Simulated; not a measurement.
# Se on Mo(110), shortbridge start, 2x2 cell: photoemission fingerprints

What would XPS and UPS show for Se on Mo(110), shortbridge start, 2x2 cell?

Method: DFT, PBE, plane-wave PAW, scalar-relativistic; PAW set soft_1.

This is a report of a sequence of runs, with most program output left out.

### 1. The starting structure

The cell holds 4 atoms: 4 Mo. Its edges and angles: a = 3.160 Å, b = 2.737 Å, c = 21.703 Å, α = 90.0°, β = 90.0°, γ = 54.7°. It derives from Mo. Vacuum lies along c.

### 2. The clean face

The clean face is the reference for what the added atoms change.

Contents of input.yaml:

```yaml
crystal:
  lattice:
    - [3.16, 0.0, 0.0]
    - [1.58, 2.2344574285, 0.0]
    - [0.0, 0.0, 21.7033722856]
  atoms:
    - { symbol: Mo, position: [0.0, 0.0, 0.654431583] }
    - { symbol: Mo, position: [0.5, 0.0, 0.551477194] }
    - { symbol: Mo, position: [0.0, 0.0, 0.448522806] }
    - { symbol: Mo, position: [0.5, 0.0, 0.345568417] }
kpoints:
  mp_grid: { grid: [18, 18, 1] }
scf:
  occupations: { method: fermi_dirac, width: 0.05 }
  n_extra_bands: 12
hamiltonian:
  xc: pbe
  pseudopotentials: { kind: paw, paw: { folder: soft_1 } }
output:
  forces: true
  write_potential: true
  volumetric_format: []
  dos:
    projected: true
    de: 0.05
    e_range: [-30, 12]
    method: { smearing: { sigma: 0.1, scheme: gaussian } }
efield:
  axis: 3
  dipole_correction: true
relax:
  f_tol: 0.03
  max_steps: 50
  constraints: [{ sites: [2, 3] }]
```

Launch:

```
$ dft run input.yaml --threads 8 --pin off --max-ram 40960MiB --backend cuda --events-out ev --progress --plain --runs-dir out
```

It took 6.3 s on 1 × NVIDIA GB200 with 8 threads of Arm Neoverse V2, shared host; peak memory 1.4 GiB; 9.8 s of CPU time.

Step by step:

| step | energy less that of the first step (eV) | largest force component (eV/Å) |
| --- | --- | --- |
| 1 | 0.0000 | 0.6244 |
| 2 | 0.0153 | 0.9087 |
| 3 | -0.0295 | 0.2493 |
| 4 | -0.0314 | 0.0907 |
| 5 | -0.0320 | 0.0007 |
| 6 | -0.0320 | 0.0005 |

Relaxation step 2 was tried and not accepted.

Forces are held to the 4 operations that the run works with; a distortion that breaks them can't arise in this run.

The atoms that moved most (Å):

| atom | dx | dy | dz | length |
| --- | --- | --- | --- | --- |
| Mo1 | 0.000 | 0.000 | -0.092 | 0.092 |
| Mo2 | 0.000 | 0.000 | 0.007 | 0.007 |

The relaxed structure:

```cif
data_structure
_symmetry_space_group_name_H-M 'P 1'
_symmetry_Int_Tables_number 1
_cell_length_a 3.1600
_cell_length_b 2.7366
_cell_length_c 21.7034
_cell_angle_alpha 90.000
_cell_angle_beta 90.000
_cell_angle_gamma 54.736
_cell_volume 153.25
loop_
_atom_site_label
_atom_site_type_symbol
_atom_site_fract_x
_atom_site_fract_y
_atom_site_fract_z
_atom_site_occupancy
Mo1 Mo 0.00000 0.00000 0.65019 1
Mo2 Mo 0.50000 0.00000 0.55178 1
Mo3 Mo 0.00000 0.00000 0.44852 1
Mo4 Mo 0.50000 0.00000 0.34557 1
```

This step gave:

| Quantity | Value |
| --- | --- |
| free energy | -19821.7154 eV |
| energy at zero smearing | -19821.7003 eV |
| smearing term TS | 0.03022 eV |
| Fermi energy | 5.963 eV |
| symmetry operations | 4 |
| zero of energy | Fermi level |
| share of occupied states in no projected shell | 0.0127 of the occupied states in the window |
| DOS at the Fermi level | 3.605 states/eV/cell |
| work function, upper face | 4.584 eV |
| work function, lower face | 4.715 eV |

This run's widths, added to any smearing of the DOS itself: Gaussian 0.3 eV, Lorentzian 0.2 eV. The intensity by binding energy, zero at the Fermi level; values in % of the maximum within 13 eV:

| binding energy (eV) | 21.2 eV | 100 eV | 1486.7 eV | 9251.7 eV |
| --- | --- | --- | --- | --- |
| -1.0 | 1.79 | 2.04 | 1.84 | 1.97 |
| -0.5 | 3.90 | 4.48 | 4.02 | 4.40 |
| 0.0 | 28.0 | 32.7 | 29.1 | 33.4 |
| 0.5 | 47.3 | 55.2 | 48.6 | 53.3 |
| 1.0 | 64.5 | 74.6 | 66.2 | 72.1 |
| 1.5 | 87.1 | 97.7 | 88.9 | 90.2 |
| 2.0 | 86.4 | 91.0 | 87.6 | 78.0 |
| 2.5 | 91.1 | 92.2 | 91.7 | 72.7 |
| 3.0 | 99.6 | 99.7 | 99.6 | 76.5 |
| 3.5 | 84.1 | 91.0 | 86.0 | 84.3 |
| 4.0 | 72.8 | 86.7 | 75.7 | 91.5 |
| 4.5 | 54.7 | 71.5 | 58.7 | 88.6 |
| 5.0 | 30.6 | 44.5 | 33.9 | 61.9 |
| 5.5 | 5.65 | 14.1 | 7.71 | 28.1 |
| 6.0 | 2.20 | 7.70 | 3.54 | 17.1 |
| 6.5 | 1.30 | 5.56 | 2.34 | 12.9 |
| 7.0 | 0.875 | 1.89 | 1.12 | 3.52 |
| 7.5 | 0.650 | 0.929 | 0.716 | 1.27 |
| 8.0 | 0.509 | 0.673 | 0.548 | 0.840 |

Maxima picked by a test of local sharpness, so broad peaks and shoulders can be missing; peaks within 0.45 eV of a curve's cut are left out. Valence peaks, by row:

| photon energy (eV) | binding energy (eV) | height (% of the maximum within 13 eV) | main shell | its share (%) |
| --- | --- | --- | --- | --- |
| 21.2 | 3.7 | 86.71 | Mo 4d | 99.87 |
| 21.2 | 3 | 100 | Mo 4d | 99.94 |
| 21.2 | 1.6 | 88.06 | Mo 4d | 99.86 |
| 100 | 3.75 | 98.61 | Mo 4d | 83.74 |
| 100 | 3 | 100 | Mo 4d | 96 |
| 100 | 2.2 | 92.27 | Mo 4d | 92.99 |
| 100 | 1.55 | 98.16 | Mo 4d | 87.37 |
| 100 | 0.4 | 55.81 | Mo 4d | 83.38 |
| 1487 | 3.7 | 89.64 | Mo 4d | 95.81 |
| 1487 | 3 | 100 | Mo 4d | 98.95 |
| 1487 | 1.6 | 89.8 | Mo 4d | 96.7 |
| 1487 | 0.4 | 48.95 | Mo 4d | 95.35 |
| 9252 | 4.5 | 88.83 | Mo 5s | 59.07 |
| 9252 | 3.8 | 100 | Mo 4d | 55.65 |
| 9252 | 3.05 | 76.84 | Mo 4d | 85.23 |
| 9252 | 1.5 | 90.38 | Mo 4d | 63.38 |
| 9252 | 0.3 | 55.86 | Mo 4d | 55.03 |

The planar mean, electrostatic potential oscillates, so the rows of the table below give means over windows of 1 Å about each position, cut where the curve ends. Its maxima inside the range that stand out by 2 % of the span (Å: eV): 8.7: -2.18, 10.9: -2.20, 13.0: -3.08. Its minima: 7.5: -22.4, 9.7: -22.9, 12.0: -22.9, 14.2: -22.3.

From the Fermi level. Planar mean, electrostatic potential against z; means over each step:

z (Å), planar mean, electrostatic potential (eV) and a bar from the least value:
```
        0        4.7 ##############################
        1        4.7 ##############################
        2        4.7 ##############################
        3        4.7 ##############################
        4        4.7 ##############################
        5        4.5 ##############################
        6        2.4 ###########################
        7      -13.2 ########
        8      -13.4 ########
        9       -9.1 #############
       10      -17.7 ##
       11       -6.0 #################
       12      -19.7 
       13       -6.7 ################
       14      -19.0 #
       15       -5.0 ##################
       16        3.7 #############################
       17        4.5 ##############################
       18        4.6 ##############################
       19        4.6 ##############################
       20        4.6 ##############################
       21        4.6 ##############################
```

Recipe: projected DOS times atomic cross section and asymmetry factor (unpolarised light, 90° from the beam), occupied states only, Fermi edge at 20 K, a Lorentzian width of 0.2 eV growing by 0 eV per eV of binding energy, and a resolution of 0.3 eV. Each atom is damped by exp[−depth/(λ cos θ)], θ = 0° from the normal, λ from the universal curve. Curves are cut 10 eV under the photon energy, above any shell that the free atom's threshold puts out of reach, or at the lower edge of the window: 8.5 eV at 21.2 eV, 8.5 eV at 100 eV, 8.5 eV at 1486.7 eV and 8.5 eV at 9251.7 eV. Matrix elements of the solid and inelastic losses aren't modelled, nor non-dipole terms, which matter above 3 keV.

How the area divides among the shells (%):

| shell | 21.2 eV | 100 eV | 1486.7 eV | 9251.7 eV |
| --- | --- | --- | --- | --- |
| Mo 5s | 0.1 | 15.3 | 4.1 | 41.4 |
| Mo 4d | 99.8 | 84.3 | 95.7 | 57.5 |

Cross sections used, in Mb an electron:

| shell | 21.2 eV | 100 eV | 1486.7 eV | 9251.7 eV |
| --- | --- | --- | --- | --- |
| Mo 5s | 0.022 | 0.014 | 2.2e-4 | 5.6e-6 |
| Mo 4d | 5.0 | 0.021 | 8.4e-4 | 1.5e-6 |

At the Fermi level the DOS is 3.60 states/eV a cell, and on the broadened curves Mo 4d holds 86 % of the total there.

### 3. Relaxation

System of this step: Mo16Se. The cell holds 17 atoms: 1 Se and 16 Mo. Its edges and angles: a = 6.320 Å, b = 5.473 Å, c = 23.553 Å, α = 90.0°, β = 90.0°, γ = 54.7°. It derives from Mo. How the cell was made: adsorbate; added: Se; site: shortbridge; coverage 0.25 monolayer; cell: 2x2; on one face. Regions: ad, 1 atom (1 Se); L1, 4 atoms (4 Mo); L2, 4 atoms (4 Mo); L3, 4 atoms (4 Mo); rest, 4 atoms (4 Mo). Vacuum lies along c.

The cut or typed positions aren't at rest, and spectra shift with geometry, so the relaxation comes first. 8 atoms are held to stand for the bulk. A dipole correction cancels the field between unlike faces.

Contents of input.yaml:

```yaml
crystal:
  lattice:
    - [6.32, 0.0, 0.0]
    - [3.16, 4.4689148571, 0.0]
    - [0.0, 0.0, 23.5533722856]
  atoms:
    - { symbol: Se, position: [0.00077941, 0.25, 0.68157426] }
    - { symbol: Mo, position: [0.0, 0.0, 0.603029244] }
    - { symbol: Mo, position: [0.5, 0.0, 0.603029244] }
    - { symbol: Mo, position: [0.0, 0.5, 0.603029244] }
    - { symbol: Mo, position: [0.5, 0.5, 0.603029244] }
    - { symbol: Mo, position: [0.75, 0.5, 0.508161409] }
    - { symbol: Mo, position: [0.25, 0.5, 0.508161409] }
    - { symbol: Mo, position: [0.75, 0.0, 0.508161409] }
    - { symbol: Mo, position: [0.25, 0.0, 0.508161409] }
    - { symbol: Mo, position: [0.0, 0.0, 0.413293575] }
    - { symbol: Mo, position: [0.5, 0.0, 0.413293575] }
    - { symbol: Mo, position: [0.0, 0.5, 0.413293575] }
    - { symbol: Mo, position: [0.5, 0.5, 0.413293575] }
    - { symbol: Mo, position: [0.75, 0.5, 0.31842574] }
    - { symbol: Mo, position: [0.25, 0.5, 0.31842574] }
    - { symbol: Mo, position: [0.75, 0.0, 0.31842574] }
    - { symbol: Mo, position: [0.25, 0.0, 0.31842574] }
kpoints:
  mp_grid: { grid: [6, 8, 1] }
scf:
  occupations: { method: fermi_dirac, width: 0.05 }
  n_extra_bands: 14
hamiltonian:
  xc: pbe
  pseudopotentials: { kind: paw, paw: { folder: soft_1 } }
output:
  forces: true
  write_potential: true
  volumetric_format: []
efield:
  axis: 3
  dipole_correction: true
relax:
  f_tol: 0.03
  max_steps: 45
  constraints: [{ sites: [9, 10, 11, 12, 13, 14, 15, 16] }]
```

Elapsed: 17 s, on 1 × NVIDIA GB200 with 8 threads; peak memory 1.4 GiB.

The steps of the relaxation:

| step | energy less that of the first step (eV) | largest force component (eV/Å) |
| --- | --- | --- |
| 1 | 0.0000 | 4.1033 |
| 2 | -0.4027 | 0.9674 |
| 3 | -0.5083 | 0.2074 |
| 4 | -0.5591 | 0.3020 |
| 5 | -0.6647 | 0.4967 |
| 6 | -0.8283 | 0.5007 |
| 7 | -0.9756 | 0.3732 |
| 8 | -1.0671 | 0.2182 |
| 9 | -1.1180 | 0.1261 |
| 10 | -1.1346 | 0.0541 |
| 11 | -1.1369 | 0.0379 |
| 12 | -1.1372 | 0.0164 |

The atoms that moved most (Å):

| atom | dx | dy | dz | length |
| --- | --- | --- | --- | --- |
| Se1 | 0.780 | -1.118 | -0.032 | 1.364 |
| Mo2 | -0.089 | 0.000 | -0.070 | 0.113 |
| Mo3 | 0.079 | 0.003 | -0.070 | 0.106 |
| Mo8 | -0.004 | 0.001 | -0.057 | 0.058 |
| Mo6 | -0.003 | 0.001 | 0.042 | 0.042 |
| Mo7 | -0.004 | 0.000 | 0.040 | 0.040 |
| Mo4 | -0.003 | 0.016 | -0.032 | 0.036 |
| Mo5 | -0.005 | -0.012 | -0.034 | 0.036 |

The relaxed structure:

```cif
data_structure
_symmetry_space_group_name_H-M 'P 1'
_symmetry_Int_Tables_number 1
_cell_length_a 6.3200
_cell_length_b 5.4733
_cell_length_c 23.5534
_cell_angle_alpha 90.000
_cell_angle_beta 90.000
_cell_angle_gamma 54.736
_cell_volume 665.23
loop_
_atom_site_label
_atom_site_type_symbol
_atom_site_fract_x
_atom_site_fract_y
_atom_site_fract_z
_atom_site_occupancy
Se1 Se 0.24930 0.99985 0.68023 1
Mo2 Mo 0.98591 0.00003 0.60006 1
Mo3 Mo 0.51223 0.00059 0.60006 1
Mo4 Mo 0.99767 0.50357 0.60165 1
Mo5 Mo 0.50050 0.49734 0.60160 1
Mo6 Mo 0.74943 0.50011 0.50993 1
Mo7 Mo 0.24937 0.50008 0.50987 1
Mo8 Mo 0.74925 0.00024 0.50572 1
Mo9 Mo 0.24938 0.99997 0.50825 1
Mo10 Mo 0.00000 0.00000 0.41329 1
Mo11 Mo 0.50000 0.00000 0.41329 1
Mo12 Mo 0.00000 0.50000 0.41329 1
Mo13 Mo 0.50000 0.50000 0.41329 1
Mo14 Mo 0.75000 0.50000 0.31843 1
Mo15 Mo 0.25000 0.50000 0.31843 1
Mo16 Mo 0.75000 0.00000 0.31843 1
Mo17 Mo 0.25000 0.00000 0.31843 1
```

This step gave:

| Item | Value |
| --- | --- |
| free energy | -84759.0019 eV |
| energy at zero smearing | -84758.9405 eV |
| smearing term TS | 0.1228 eV |
| Fermi energy | 5.595 eV |
| symmetry operations | 1 |
| work function, upper face | 4.624 eV |
| work function, lower face | 4.667 eV |

The relaxation ends 67 meV an atom lower, with a largest force component of 0.016 eV/Å on the free atoms. Between step 2 and this run (17 atoms) the value for the work function, upper face moves from 4.58 eV to 4.62 eV.

### 4. Layer-resolved bands, DOS and potential

The main run: bands along the zone's path, each state's share in the top and middle regions, the DOS and the planar potential. The cell holds 4 small cells, so the bands are unfolded.

Contents of input.yaml:

```yaml
crystal:
  lattice:
    - [6.32, 0.0, 0.0]
    - [3.16, 4.4689148571, 0.0]
    - [0.0, 0.0, 23.5533722856]
  atoms:
    - { symbol: Se, position: [0.2493024234, -0.0001544397, 0.6802289617] }
    - { symbol: Mo, position: [-0.014091688, 3.17194e-05, 0.6000596814] }
    - { symbol: Mo, position: [0.5122311674, 0.0005885735, 0.6000598911] }
    - { symbol: Mo, position: [-0.0023337063, 0.5035683585, 0.6016507509] }
    - { symbol: Mo, position: [0.5004954341, 0.4973418846, 0.6016040752] }
    - { symbol: Mo, position: [0.7494330405, 0.5001126466, 0.50993393] }
    - { symbol: Mo, position: [0.2493715236, 0.5000822313, 0.5098665584] }
    - { symbol: Mo, position: [0.7492488165, 0.0002410325, 0.5057220115] }
    - { symbol: Mo, position: [0.2493788837, -2.87895e-05, 0.5082529441] }
    - { symbol: Mo, position: [0.0, 0.0, 0.413293575] }
    - { symbol: Mo, position: [0.5, 0.0, 0.413293575] }
    - { symbol: Mo, position: [0.0, 0.5, 0.413293575] }
    - { symbol: Mo, position: [0.5, 0.5, 0.413293575] }
    - { symbol: Mo, position: [0.75, 0.5, 0.31842574] }
    - { symbol: Mo, position: [0.25, 0.5, 0.31842574] }
    - { symbol: Mo, position: [0.75, 0.0, 0.31842574] }
    - { symbol: Mo, position: [0.25, 0.0, 0.31842574] }
kpoints:
  mp_grid: { grid: [8, 8, 1] }
scf:
  occupations: { method: fermi_dirac, width: 0.05 }
  n_extra_bands: 18
hamiltonian:
  xc: pbe
  pseudopotentials: { kind: paw, paw: { folder: soft_1 } }
output:
  forces: true
  write_potential: true
  volumetric_format: []
  dos:
    projected:
      site_lists:
        adsorbate: [0]
        layer_1: [1, 2, 3, 4]
        layer_2: [5, 6, 7, 8]
        layer_3: [9, 10, 11, 12]
        other_layers: [13, 14, 15, 16]
    de: 0.05
    e_range: [-30, 12]
    method: { smearing: { sigma: 0.15, scheme: gaussian } }
  eigenstates:
    kpoints:
      - [0.0, 0.0, 0.0]
      - [-0.125, 0.0, 0.0]
      - [-0.25, 0.0, 0.0]
      - [-0.375, 0.0, 0.0]
      - [0.5, 0.0, 0.0]
      - [0.375, 0.0, 0.0]
      # [... 26 more points ...]
      - [-0.14285714, 0.14285714, 0.0]
      - [-0.07142857, 0.07142857, 0.0]
    e_range: [-8.0, 4.0]
    unfold:
      supercell_matrix: [[2, 0, 0], [0, 2, 0], [0, 0, 1]]
      layers:
        axis: 3
        edges: [0.148599, 0.437033, 0.437133, 0.562812, 0.562912, 0.850054]
efield:
  axis: 3
  dipole_correction: true
```

Run time: 8 s. Hardware: 1 × NVIDIA GB200 with 8 threads; peak memory 3.4 GiB; 27 s of CPU time.

Numbers from this step:

- free energy: -84759.0081 eV
- energy at zero smearing: -84758.9466 eV
- smearing term TS: 0.1229 eV
- Fermi energy: 5.589 eV
- DOS at the Fermi level: 14.56 states/eV/cell
- work function, upper face: 4.629 eV
- work function, lower face: 4.676 eV

A(k,E), total over k along the path and E. Zero: Fermi level.

Ten even steps from '_' (0.03 eV⁻¹) to '@' (5.99 eV⁻¹), each cell a mean:
```
::::..==--==--++--++**++==::::::==--====++++++==--::::::--::
..::..::::--==****##++--::..::..::::--==++**==----::::----..
__......--::..--##++--..____::__::--..::--**::..--==----::__
::..::..::::::--****::__..::..::..::::::==::....--::==--..::
--::::::======******::....--::::--======++--..--==..::::::--
..::--++--**%%@@%%::::----..----==--##%%****++++::::------..
....==****##****@@::..::::..::++**####**%%##**==--::--==::..
....--++**==----==++::..__..::==**++------****==--==++++::..
::--++++==::::--------::::::==++++--::::--++****++====----::
++****==----::::..--------++****==--::::--::==++====++++++++
**++--::::----....==--::--**++::::::----..::--==++**********
----==--......__::====--::----==--....____--++++**####====--
----::--::..__..--==++====--------::____..--==****++==++----
::----::--::..::----++==--::--------....----------::..----::
======::--------::::==**====++==::--------::..________..--==
::::..::::----::......--++::......::----::..____________..::
______....::--....______..______....::::..::________________
________..____..________________....____..__________________
________........__________________........__________________
__________..::..____________________::::____________________
____________________________________________________________
____________________________________________________________
```
Columns: k along the path (Å⁻¹) from 0 to 6.17 (not evenly spaced); rows upwards: E (eV) from -7.7 to 0.772.

A(k,E), top over k along the path and E. Zero: Fermi level.

Values in eV⁻¹, 12 rows by 16 columns, each cell a mean:
```
0.44 0.45 0.61 0.78 0.82 0.92 0.72 0.45 0.49 0.62 0.80 0.83 0.57 0.43 0.42 0.52
0.24 0.29 0.43 0.30 1.12 0.61 0.18 0.30 0.27 0.41 0.36 0.68 0.44 0.72 0.63 0.28
0.38 0.52 0.63 0.67 1.08 0.55 0.29 0.36 0.59 0.63 0.68 0.61 0.57 0.52 0.67 0.39
0.39 0.68 0.89 1.02 0.89 0.39 0.46 0.40 0.77 0.92 1.02 1.10 0.73 0.49 0.64 0.41
0.52 0.76 0.70 0.56 0.53 0.44 0.34 0.57 0.78 0.66 0.57 0.72 0.90 0.79 0.72 0.56
0.90 0.70 0.51 0.46 0.40 0.60 0.55 0.88 0.64 0.51 0.45 0.48 0.63 0.70 0.77 0.89
0.61 0.57 0.37 0.19 0.46 0.76 0.58 0.60 0.56 0.31 0.22 0.49 0.84 0.90 0.81 0.68
0.56 0.58 0.49 0.36 0.56 0.70 0.76 0.57 0.57 0.45 0.37 0.56 0.56 0.50 0.45 0.54
0.39 0.30 0.43 0.60 0.31 0.26 0.57 0.38 0.29 0.50 0.58 0.26 0.09 0.09 0.10 0.33
0.06 0.05 0.15 0.19 0.10 0.04 0.09 0.05 0.07 0.15 0.19 0.09 0.03 0.03 0.03 0.05
0.02 0.02 0.07 0.13 0.03 0.02 0.03 0.02 0.02 0.09 0.11 0.03 0.01 0.01 0.01 0.02
0.01 0.01 0.02 0.03 0.01 0.01 0.01 0.01 0.01 0.02 0.02 0.01 0.01 0.01 0.01 0.01
```
Columns: k along the path (Å⁻¹) from 0 to 6.17 (not evenly spaced); rows upwards: E (eV) from -7.7 to 0.772.

A(k,E), middle over k along the path and E. Zero: Fermi level.

Ten even steps from '0' (0.01 eV⁻¹) to '9' (2.17 eV⁻¹), each cell a mean:
```
111333232454311233334344212121
010221235442101122223431211210
000121124320001012112410111110
211012123410120112212100111112
321134554411132113455101200123
132225896112213222675322111231
113456469211111446557633221321
012563224521001365222653234410
124531124232112442112554333221
346531121223334642113234335543
653233310311265223331144466656
222210001321122220000255689332
222210002442222221000247765522
122221013353112232001333421341
565222121358556423113220000145
322213321114632221332110000013
000111212000100011220200000000
000020011000000011001000000000
000012120000000002112000000000
000002310000000000330000000000
000000000000000000000000000000
000000000000000000000000000000
```
Columns: k along the path (Å⁻¹) from 0 to 6.17 (not evenly spaced); rows upwards: E (eV) from -7.7 to 0.772.

(Part 1 of 2 ends here.)

[Logs are printed without paths, hosts, clocks, repeated set-up lines and the standing remarks that a program may print on its own settings, such as how far it seeks lower states.]

[Hosts, paths, dates, database ids (printed as entryN), source tags and the programs' standing remarks are cut or masked in the printed files.]

[Maps of the electrostatic potential energy from the program leave out the sawtooth potential of an applied field or a dipole correction, so their vacuum need not be flat; work functions include it.]
